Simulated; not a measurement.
# Metal on semiconductor: Si/CdCl2/Ca, part 3 of 4

Is Si/CdCl2/Ca a contact for electrons or for holes? The semiconductor is Si diamond(111), undoped, with its far face capped by hydrogen, and the metal is Ca fcc(111), with CdCl2 1T layers between them (two layers in the relaxed core). After relaxation the nearest pair at the metal is Ca–Cl at 2.80 Å, along the normal. The common net has a side of 3.86 Å, which strains the semiconductor by -0.2 %, the layer between by +0.0 % and the metal by -1.1 %, against typed lattice constants near PBE's. The first steps treat the bulk crystals alone.

PBE+D3(BJ) DFT, plane waves, PAW files (the session's first sound run).

So far. Step 4 (Relaxing the interfaces): The largest force component on a free atom ends at 0.035 eV/Å. At one or more of this run's solves the program warned of density in the dipole ramp over its bound, where dipole, forces and levels can be off.

## 5. T(E) from the semiconductor into the metal, atomic planes in the barrier 3, gap between the electrodes 9.32 Å

This step: PBE DFT, plane waves, PAW files; ballistic transmission by layer matching between semi-infinite leads.

System of this step: Si/CdCl2/Ca. The cell holds 25 atoms: 12 Si, 2 Cl, 1 Cd, 9 Ca and 1 H. Cell: a = 3.860 Å, b = 3.860 Å, c = 65.966 Å, α = 90.0°, β = 90.0°, γ = 120.0°. Regions: left electrode, 12 atoms (12 Si); barrier, 3 atoms (2 Cl and 1 Cd); right electrode, 9 atoms (9 Ca). Vacuum lies along c.

The semiconductor is one lead and the metal the other. The lead's open channels mark its band edges against the Fermi level.

Contents of input.yaml:

```yaml
crystal:
  lattice:
    - [3.86, 0.0, 0.0]
    - [-1.93, 3.3428580586, 0.0]
    - [0.0, 0.0, 65.966089389]
  atoms:
    - { symbol: Si, position: [0.0, 0.0, 0.1288540836] }
    - { symbol: Si, position: [0.33333333, 0.66666667, 0.1405547962] }
    - { symbol: Si, position: [0.33333333, 0.66666667, 0.1761648186] }
    - { symbol: Si, position: [0.66666667, 0.33333333, 0.1878655312] }
    - { symbol: Si, position: [0.66666667, 0.33333333, 0.2234755536] }
    - { symbol: Si, position: [0.0, 0.0, 0.2351762661] }
    - { symbol: Si, position: [0.0, 0.0, 0.2707862886] }
    - { symbol: Si, position: [0.33333333, 0.66666667, 0.2824870011] }
    - { symbol: Si, position: [0.33333333, 0.66666667, 0.3180970236] }
    - { symbol: Si, position: [0.66666667, 0.33333333, 0.3297977361] }
    - { symbol: Si, position: [0.66666667, 0.33333333, 0.3656603093] }
    - { symbol: Si, position: [0.0, 0.0, 0.3751267401] }
    - { symbol: Cl, position: [0.0, 0.0, 0.4265225832] }
    - { symbol: Cd, position: [0.66666667, 0.33333333, 0.4484908774] }
    - { symbol: Cl, position: [0.33333333, 0.66666667, 0.4739684654] }
    - { symbol: Ca, position: [0.33333333, 0.66666667, 0.5163412377] }
    - { symbol: Ca, position: [0.66666667, 0.33333333, 0.5625149525] }
    - { symbol: Ca, position: [0.0, 0.0, 0.6096515596] }
    - { symbol: Ca, position: [0.33333333, 0.66666667, 0.6570237784] }
    - { symbol: Ca, position: [0.66666667, 0.33333333, 0.7043959972] }
    - { symbol: Ca, position: [0.0, 0.0, 0.751768216] }
    - { symbol: Ca, position: [0.33333333, 0.66666667, 0.7991404347] }
    - { symbol: Ca, position: [0.66666667, 0.33333333, 0.8465126535] }
    - { symbol: Ca, position: [0.0, 0.0, 0.8938848723] }
    - { symbol: H, position: [0.0, 0.0, 0.1061151277] }
kpoints:
  mp_grid: { grid: [8, 8, 1] }
scf:
  occupations: { method: fermi_dirac, width: 0.1 }
  max_iter: 150
hamiltonian:
  xc: pbe
efield:
  axis: 3
  dipole_correction: true
output:
  transmission:
    kmesh: [12, 12]
    e_range: [-2.5, 2.5]
    de: 0.05
    leads: [[4, 6], [20, 21]]
  dos: { projected: true, e_range: [-6, 5], de: 0.05 }
  write_potential: true
  write_density: true
  volumetric_format: npy
  elf: true
```

Launch:

```console
$ dft run input.yaml --threads 4 --pin off --max-ram 12288MiB --backend cpu --events-out ev --progress --plain --runs-dir out
```

Numbers of over 12 decimals in the logs are rounded to 6 here.

What it wrote:

```text
[...]
Crystal: 25 atoms, lattice volume = 851.189 Å³
Basis set: ecut = 420 eV, 16745 PW (Γ)
Bands: 112, of which v1, the nominal top of the filled ones, is band 87 counted from 1 (86 counted from 0)
Symmetry: 6 space group operations
[...]
k-points: 10 of 64 (time reversal used)
[...]
SCF iter   1: F=—  HF=-34413.032135 eV  |F-HF|=—  |Δ(HF+E_count)|=         —  Δρ=6.28e-3  dr2=1.11e2  ethr=1.77e-3  p=0.036 e·Å  D=7.56e-3 V/Å  ΔV_dip=-0.50 eV  dr2_dipole=9.42e1  V_vac-E_F(+/−)=2.73/3.33 eV  ⟨swp⟩=19.4  Hψ=7782  notcnv=0
[...]
SCF iter  16: F=-34412.442407 eV  HF=-34412.442407 eV  |F-HF|=1.78e-8  |Δ(HF+E_count)|=   7.16e-9  Δρ=6.49e-7  dr2=2.04e-8  ethr=5.78e-11  p=0.105 e·Å  D=2.24e-2 V/Å  ΔV_dip=-1.48 eV  dr2_dipole=1.63e-9  V_vac-E_F(+/−)=2.86/4.42 eV  ⟨swp⟩=30.7  Hψ=3806  notcnv=0
[...]
SCF 1 converged in 16 iterations: F = -34412.442407 eV  dr2 = 2.04e-8
[...]
transmission: 106 of 1026 steps passed
transmission: 206 of 1026 steps passed
[...]
transmission: 1026 of 1026 steps passed
WARN: The output density's exchange-correlation potential varies sharply where the density is thin. Do not read a vacuum level from v_tot or v_xc, or from such a field of the output density. On a cell that repeats whose density bears no net charge and no dipole along the vacuum's axis use v_es (v_loc + v_h of the components); under efield.dipole_correction with no amplitude use v_es + v_field, which holds any externa [...]
SCF converged after 16 iterations
Free energy (F): -34412.442407 eV
[...]
Internal energy: -34411.974895 eV  (E = F + TS)
E sigma→0 (E₀):  -34412.208651 eV
Entropy (-TS):   -0.467512 eV (-18.700 meV/atom)
Fermi energy:    4.025722 eV
Dipole field:    D = 0.022427 V/Å  (p = 0.105497 e·Å, saw-weighted, corrected)
Work function:   Φ+ = 2.8569 eV (in doubt: plateau slope 4.5e-1 eV/Å)   Φ− = 4.4226 eV
[...]
--- Band table (eV; the first three rows and the last of 10) ---
  k-point 0: bands = [... 83 lower, 3.4691, 3.5595, 3.6785, 3.6785, 4.0077, 4.3038, 4.6284, 4.7331, ... 21 higher]
  k-point 1: bands = [... 83 lower, 3.1045, 3.2399, 3.4762, 3.8096, 4.0468, 4.3567, 4.6693, 4.7447, ... 21 higher]
  k-point 2: bands = [... 83 lower, 3.0117, 3.2502, 3.6886, 4.0391, 4.1573, 4.4994, 4.5892, 4.7924, ... 21 higher]
  k-point 9: bands = [... 83 lower, 3.8358, 3.9023, 3.9270, 4.0032, 4.0866, 4.2301, 4.3507, 4.4248, ... 21 higher]
--- Transmission ---
  basis      : 121 plane waves across, 54 finite elements along
  points     : 19, standing for a mesh of 12 x 12
  energies   : 101 from -2.500000 to 2.500000 eV about the Fermi level, 0.050000 eV apart; the leads are filled to 0.000000 eV, and channels, transmission and decay are at 0.000000 eV
  crystal 0  : Si2, at the sites [4, 6], period 3.1209 Å, over 17.16 Å; its Hamiltonian steps by up to 7.2 meV
    offset         : up to 0.0000 Å between an atom of the period and one for which it stands
    channels       : 0.000000e0 a spin
    conductance    : none, the energies end too early or step too widely for 300 K: set another output.transmission.e_range or a lower de, or, where they end at an eighth of basis.ecutwfc, a higher one
    slowest decay  : 0.0691 /Å at (0.0000, 0.0000)
  crystal 1  : Ca1, at the sites [20, 21], period 3.1250 Å, over 21.87 Å; its Hamiltonian steps by up to 7.6 meV
[...]
channels       : 1.111111e0 a spin
[...]
junction   : crystal 0 to crystal 1, 16.30 to 48.03 Å
    transmission   : 0.000000e0 a spin
[...]
```

It took 3.5 min on 4 threads of Arm Neoverse V1, shared host; peak memory 2.6 GiB; 13 min of CPU time.

This step gave:

```
free energy                                         : -34412.4424 eV
Fermi energy                                        : 4.026 eV
level to which the leads are filled                 : 0 eV from the Fermi level
transmission at the Fermi level (a spin, zone mean) : 0
channels of the lower lead                          : 0
channels of the upper lead                          : 1.111
potential step in the lower lead                    : 7.2 meV
potential step in the upper lead                    : 7.6 meV
```

One spin. Table of transmission, zone mean by energy, zero at the Fermi level:

```csv
energy (eV),"transmission, zone mean"
-2.50,0.00261
-2.35,0.00271
-2.25,0.00280
-2.10,0.00284
-1.95,0.00314
-1.80,0.00328
-1.70,0.00329
-1.55,0.00354
-1.40,0.00386
-1.30,0.00406
-1.15,0.00464
-1.00,0.00406
-0.90,0.00433
-0.75,0.00210
-0.60,2.7e-4
-0.45,0
-0.35,0
-0.20,0
-0.05,0
0.00,0
0.05,0
0.20,0
0.35,0.00139
0.45,7.3e-4
0.50,0.00833
0.60,0.00488
0.75,2.6e-4
0.90,0.00198
1.00,0.00336
1.15,0.0114
1.30,0.0318
1.40,0.0482
1.45,0.0830
1.55,0.0179
1.70,0.00713
1.80,0.00545
1.95,0.00369
2.10,0.00605
2.25,0.00458
2.35,0.00408
2.50,0.00857
```

One spin. Table of open channels, zone mean by energy, zero at the Fermi level:

```csv
energy (eV),lower lead,upper lead
-2.400,1.67,0.424
-2.200,1.63,0.507
-2.000,1.59,0.590
-1.800,1.47,0.590
-1.600,1.34,0.632
-1.400,1.02,0.757
-1.200,0.729,0.840
-1.000,0.562,0.861
-0.800,0.354,0.896
-0.600,0.271,0.896
-0.400,0.146,0.833
-0.200,0.00694,0.667
0.000,0,1.11
0.200,0,0.778
0.400,0.0417,1.07
0.600,0.208,1.38
0.800,0.333,1.05
1.000,0.583,1.30
1.200,0.840,1.11
1.400,1.07,1.07
1.600,1.40,0.944
1.800,1.74,0.903
2.000,2.11,0.778
2.200,2.15,0.611
2.400,2.08,0.556
```

Projected DOS an atom over height of the atomic layer and energy from the Fermi level. Layers: H Si Si Si Si Si Si Si Si Si Si Si Si Cl Cd Cl Ca Ca Ca Ca Ca Ca Ca Ca Ca; projections on atoms miss part of the total, and the computed bands can run out at the top of the range; a column is the mean of 2 neighbouring layers, the last of those left over.

Ten even steps from '_' (0.00 states/eV) to '@' (2.59 states/eV), each cell a mean:
```
__________________________
____________..::__________
____________..--__________
____________::..__________
____________--__..........
________________..::::::::
________________::::::::::
__........______::::::::::
__..::::....____..........
..::::::::::..__..........
..::::::::::..__..........
..::..::::::..____....__..
..------::--..______......
..::::..::::______________
..::::::::::______________
..::..::::::..____________
::::::::....==..__________
......______@@++__________
____________::--__________
____________--==__________
____________--++__________
____________::--__________
```
Columns: height of the atomic layer (Å) from 7.75 to 59.0 (not evenly spaced); rows upwards: energy from the Fermi level (eV) from -6 to 1.2.

Valence density in the ca plane at fractional y = 0.000, with atoms of Si and Cl and Ca and H within 0.2 Å of it. It is the smooth field of the valence electrons, not physical close to the nuclei.

Ten steps, logarithmic in the rise over the least value, from '0' (0.0 e/Å³) to '9' (1.7 e/Å³), each cell a mean:
```
22221234565566534699999642111100011233332222
33332234567665433579997543222221112233332222
55544334566654321356765544344432112233332223
66665444566543210123444555555553222344332233
67765444555542100011234566566654222455432233
67765444555543100012334555556654222444332233
56654334566654211235555544445543212333332233
44443334567665322468886543333322112233332222
23322234566666433689998642111111112233332222
12211234564366534699699742110000011223332222
```
Columns run along c (16.0 Å, from fractional 0.32 to 0.56 of the cell), rows up along a (3.9 Å). Atoms in or near the plane, at fractional coordinates: Si at (0.38, 0.00), Cl at (0.43, 0.00).

ELF in the ca plane at fractional y = 0.000, with atoms of Si and Cl and Ca and H within 0.2 Å of it. It is the smooth field of the valence electrons, not physical close to the nuclei.

Ten even steps from '0' (0.00 × 1e-1) to '9' (9.99 × 1e-1), each cell a mean:
```
00000000000002699999994234520000000000135432
00000000000000379999974577630001221100147765
00000000000000025776445788631124565311247887
00000000000000000011114677532346888632346775
00000000000000000000013555433457998743344553
00000000000000000000013566433357998643345664
00000000000000001333225788632235777422247886
00000000000000158998755788631012343210147886
00000000000001589999984356520000110000146643
00000000000002799999994323420000000000134233
```
Columns run along c (16.0 Å, from fractional 0.00 to 0.24 of the cell), rows up along a (3.9 Å). Atoms in or near the plane, at fractional coordinates: Si at (0.13, 0.00), Si at (0.24, 0.00), H at (0.11, 0.00).

Electrostatic potential energy in the ca plane at fractional y = 0.000, with atoms of Si and Cl and Ca and H within 0.2 Å of it. With pseudopotentials it is smooth inside the atoms' cores, unlike the true potential.

Values in eV, 6 rows by 16 columns, each cell a mean:
```
  8   8   8   8   8   8   3  -8 -35  -9   6   6   6   7  -1 -35
  8   8   8   8   8   8   7   5  -3   2   6   4   4   6   4  -3
  8   8   8   8   8   8   8   7   4   1   5   1   0   5   2   3
  8   8   8   8   8   8   8   7   4   2   5   2   1   5   3   3
  8   8   8   8   8   8   7   3 -11   0   6   5   5   6   3 -11
  8   8   8   8   8   8  -1 -16 -40 -12   6   7   7   7  -3 -40
```
Columns run along c (16.0 Å, from fractional 0.00 to 0.24 of the cell; values clipped at the 3rd and 97th percentile), rows up along a (3.9 Å). Atoms in or near the plane, at fractional coordinates: Si at (0.13, 0.00), Si at (0.24, 0.00), H at (0.11, 0.00).

The semiconductor's channels close between -0.20 and +0.35 eV. In the worse lead the potential repeats within 7.6 meV, which the program lets pass. At one or more of this run's solves the program warned of density in the dipole ramp over its bound, where dipole, forces and levels can be off.

## 6. The contact's transmission, atomic planes in the barrier 6, gap between the electrodes 15.1 Å

System of this step: Si/CdCl2/Ca. The cell holds 28 atoms: 12 Si, 4 Cl, 2 Cd, 9 Ca and 1 H. Cell: a = 3.860 Å, b = 3.860 Å, c = 71.750 Å, α = 90.0°, β = 90.0°, γ = 120.0°. Regions: left electrode, 12 atoms (12 Si); barrier, 6 atoms (4 Cl and 2 Cd); right electrode, 9 atoms (9 Ca). Vacuum lies along c.

A thicker layer between them.

Contents of input.yaml:

```yaml
crystal:
  lattice:
    - [3.86, 0.0, 0.0]
    - [-1.93, 3.3428580586, 0.0]
    - [0.0, 0.0, 71.7497521472]
  atoms:
    - { symbol: Si, position: [0.0, 0.0, 0.1184673082] }
    - { symbol: Si, position: [0.33333333, 0.66666667, 0.1292248401] }
    - { symbol: Si, position: [0.33333333, 0.66666667, 0.1619643807] }
    - { symbol: Si, position: [0.66666667, 0.33333333, 0.1727219126] }
    - { symbol: Si, position: [0.66666667, 0.33333333, 0.2054614532] }
    - { symbol: Si, position: [0.0, 0.0, 0.2162189852] }
    - { symbol: Si, position: [0.0, 0.0, 0.2489585258] }
    - { symbol: Si, position: [0.33333333, 0.66666667, 0.2597160577] }
    - { symbol: Si, position: [0.33333333, 0.66666667, 0.2924555983] }
    - { symbol: Si, position: [0.66666667, 0.33333333, 0.3032131302] }
    - { symbol: Si, position: [0.66666667, 0.33333333, 0.3361848638] }
    - { symbol: Si, position: [0.0, 0.0, 0.3448882167] }
    - { symbol: Cl, position: [0.0, 0.0, 0.3921411017] }
    - { symbol: Cd, position: [0.66666667, 0.33333333, 0.4123385576] }
    - { symbol: Cl, position: [0.33333333, 0.66666667, 0.4326156698] }
    - { symbol: Cl, position: [0.0, 0.0, 0.4734149057] }
    - { symbol: Cd, position: [0.66666667, 0.33333333, 0.4929473762] }
    - { symbol: Cl, position: [0.33333333, 0.66666667, 0.516371246] }
    - { symbol: Ca, position: [0.33333333, 0.66666667, 0.5553283991] }
    - { symbol: Ca, position: [0.66666667, 0.33333333, 0.5977801053] }
    - { symbol: Ca, position: [0.0, 0.0, 0.6411170863] }
    - { symbol: Ca, position: [0.33333333, 0.66666667, 0.6846706864] }
    - { symbol: Ca, position: [0.66666667, 0.33333333, 0.7282242866] }
    - { symbol: Ca, position: [0.0, 0.0, 0.7717778868] }
    - { symbol: Ca, position: [0.33333333, 0.66666667, 0.815331487] }
    - { symbol: Ca, position: [0.66666667, 0.33333333, 0.8588850872] }
    - { symbol: Ca, position: [0.0, 0.0, 0.9024386874] }
    - { symbol: H, position: [0.0, 0.0, 0.0975613126] }
kpoints:
  mp_grid: { grid: [8, 8, 1] }
scf:
  occupations: { method: fermi_dirac, width: 0.1 }
  max_iter: 150
hamiltonian:
  xc: pbe
efield:
  axis: 3
  dipole_correction: true
output:
  transmission:
    kmesh: [12, 12]
    e_range: [-2.5, 2.5]
    de: 0.05
    leads: [[4, 6], [23, 24]]
  dos: { projected: true, e_range: [-6, 5], de: 0.05 }
  write_potential: true
  write_density: true
  volumetric_format: npy
```

What it wrote:

```text
[...]
Crystal: 28 atoms, lattice volume = 925.818 Å³
Basis set: ecut = 420 eV, 18191 PW (Γ)
Bands: 132, of which v1, the nominal top of the filled ones, is band 104 counted from 1 (103 counted from 0)
Symmetry: 6 space group operations
[...]
k-points: 10 of 64 (time reversal used)
[...]
SCF iter   1: F=—  HF=-44829.579933 eV  |F-HF|=—  |Δ(HF+E_count)|=         —  Δρ=6.35e-3  dr2=1.07e2  ethr=1.77e-3  p=0.054 e·Å  D=1.06e-2 V/Å  ΔV_dip=-0.76 eV  dr2_dipole=8.16e1  V_vac-E_F(+/−)=2.59/3.50 eV  ⟨swp⟩=19.3  Hψ=9081  notcnv=0  defer=1
[...]
SCF iter  14: F=-44829.102610 eV  HF=-44829.102610 eV  |F-HF|=9.20e-8  |Δ(HF+E_count)|=   5.14e-9  Δρ=8.98e-7  dr2=7.27e-8  ethr=4.83e-11  p=0.105 e·Å  D=2.04e-2 V/Å  ΔV_dip=-1.47 eV  dr2_dipole=2.65e-8  V_vac-E_F(+/−)=2.79/4.38 eV  ⟨swp⟩=3.0  Hψ=2398  notcnv=0
[...]
SCF 1 converged in 14 iterations: F = -44829.102610 eV  dr2 = 7.27e-8
[...]
transmission: 123 of 1197 steps passed
transmission: 241 of 1197 steps passed
[...]
transmission: 1197 of 1197 steps passed
[...]
SCF converged after 14 iterations
Free energy (F): -44829.102610 eV
[...]
Internal energy: -44828.615780 eV  (E = F + TS)
E sigma→0 (E₀):  -44828.859195 eV
Entropy (-TS):   -0.486830 eV (-17.387 meV/atom)
Fermi energy:    4.336923 eV
Dipole field:    D = 0.020331 V/Å  (p = 0.104020 e·Å, saw-weighted, corrected)
Work function:   Φ+ = 2.7918 eV (in doubt: plateau slope 6.9e-1 eV/Å)   Φ− = 4.3778 eV (in doubt: plateau slope 1.3e-2 eV/Å)
[...]
--- Band table (eV; the first three rows and the last of 10) ---
  k-point 0: bands = [... 100 lower, 3.7358, 3.8002, 3.9431, 3.9431, 4.3160, 4.4538, 4.6226, 4.9602, ... 24 higher]
  k-point 1: bands = [... 100 lower, 3.4106, 3.5066, 3.7408, 4.1366, 4.3594, 4.5967, 4.6759, 5.0059, ... 24 higher]
  k-point 2: bands = [... 100 lower, 3.2763, 3.5588, 3.9971, 4.4424, 4.4636, 4.6439, 4.8147, 5.1007, ... 24 higher]
  k-point 9: bands = [... 100 lower, 4.1343, 4.2127, 4.2374, 4.3142, 4.3969, 4.5386, 4.6556, 4.7348, ... 24 higher]
--- Transmission ---
  basis      : 121 plane waves across, 63 finite elements along
  points     : 19, standing for a mesh of 12 x 12
[...]
channels       : 0.000000e0 a spin
[...]
slowest decay  : 0.0765 /Å at (0.0000, 0.0000)
[...]
channels       : 1.111111e0 a spin
[...]
junction   : crystal 0 to crystal 1, 16.30 to 53.81 Å
    transmission   : 0.000000e0 a spin
[...]
```

Run time: 3.8 min. Hardware: 4 threads; peak memory 3.1 GiB; 15 min of CPU time.

Numbers from this step:

```
free energy                      : -44829.1026 eV
Fermi energy                     : 4.337 eV
potential step in the lower lead : 4.4 meV
potential step in the upper lead : 7.5 meV
```

One spin. Transmission, zone mean against energy, zero at the Fermi level:

```csv
energy (eV),"transmission, zone mean"
-2.400,3.8e-5
-2.200,3.9e-5
-2.000,4.3e-5
-1.800,4.8e-5
-1.600,5.8e-5
-1.400,7.6e-5
-1.200,1.1e-4
-1.000,1.3e-4
-0.800,2.4e-5
-0.600,0
-0.400,0
-0.200,0
0.000,0
0.200,0
0.400,1.4e-5
0.600,4.4e-5
0.800,3.4e-5
1.000,1.9e-4
1.200,0.0169
1.300,0.0219
1.400,0.0380
1.600,2.5e-4
1.800,1.2e-4
2.000,1.2e-4
2.200,1.3e-4
2.400,3.6e-4
```

One spin. Table of open channels, zone mean by energy, zero at the Fermi level:

```csv
energy (eV),lower lead,upper lead
-2.50,1.59,0.382
-2.35,1.72,0.424
-2.25,1.63,0.424
-2.10,1.59,0.507
-1.95,1.47,0.590
-1.80,1.30,0.590
-1.70,1.34,0.632
-1.55,1.23,0.632
-1.40,0.938,0.757
-1.30,0.854,0.757
-1.15,0.646,0.840
-1.00,0.562,0.861
-0.90,0.354,0.854
-0.75,0.312,0.896
-0.60,0.146,0.896
-0.45,0.146,0.833
-0.35,0.0208,0.833
-0.20,0,0.667
-0.05,0,0.944
0.00,0,1.11
0.05,0,0.819
0.20,0,0.778
0.35,0.0417,0.986
0.45,0.104,1.07
0.60,0.208,1.38
0.75,0.333,0.882
0.90,0.583,1.09
1.00,0.75,1.30
1.15,0.840,1.40
1.30,0.944,1.15
1.40,1.24,1.07
1.55,1.40,1.07
1.70,1.61,0.944
1.80,1.90,0.903
1.95,2.11,0.819
2.10,2.11,0.653
2.25,2.38,0.486
2.35,2.08,0.542
2.50,1.83,0.840
```

Projected DOS an atom over height of the atomic layer and energy from the Fermi level. Layers: H Si Si Si Si Si Si Si Si Si Si Si Si Cl Cd Cl Cl Cd Cl Ca Ca Ca Ca Ca Ca Ca Ca Ca; projections on atoms miss part of the total, and the computed bands can run out at the top of the range; a column is the mean of 2 neighbouring layers, the last of those left over.

Ten even steps from '_' (0.00 states/eV) to '@' (2.04 states/eV), each cell a mean:
```
__......____..==____________
____________________________
________________==__________
__________..--__==..________
____________==____..........
__________________..::::::::
__________________..::::--::
__........________..--------
..::::::::..________::..::..
..--------::..______......::
..----::----..______::::::::
..--::::::--..______........
::==--==--==..______........
..----::----..______......__
::::--::::--..______________
..::::----::%%@@____________
::::..::::::++**::__________
::::::....__==--@@==________
____________++==**++________
__________..++==--==________
____________----==##________
____________--::--++________
```
Columns: height of the atomic layer (Å) from 7.75 to 63.2 (not evenly spaced); rows upwards: energy from the Fermi level (eV) from -6 to 1.3.

The semiconductor's channels close between -0.25 and +0.30 eV. In the worse lead the potential repeats within 7.5 meV, which the program lets pass. At one or more of this run's solves the program warned of density in the dipole ramp over its bound, where dipole, forces and levels can be off.

(Part 3 of 4 ends here.)

[Logs are printed without paths, hosts, clocks, repeated set-up lines and the standing remarks that a program may print on its own settings, such as how far it seeks lower states.]

[Hosts, paths, dates, database ids (printed as entryN), source tags and the programs' standing remarks are cut or masked in the printed files.]
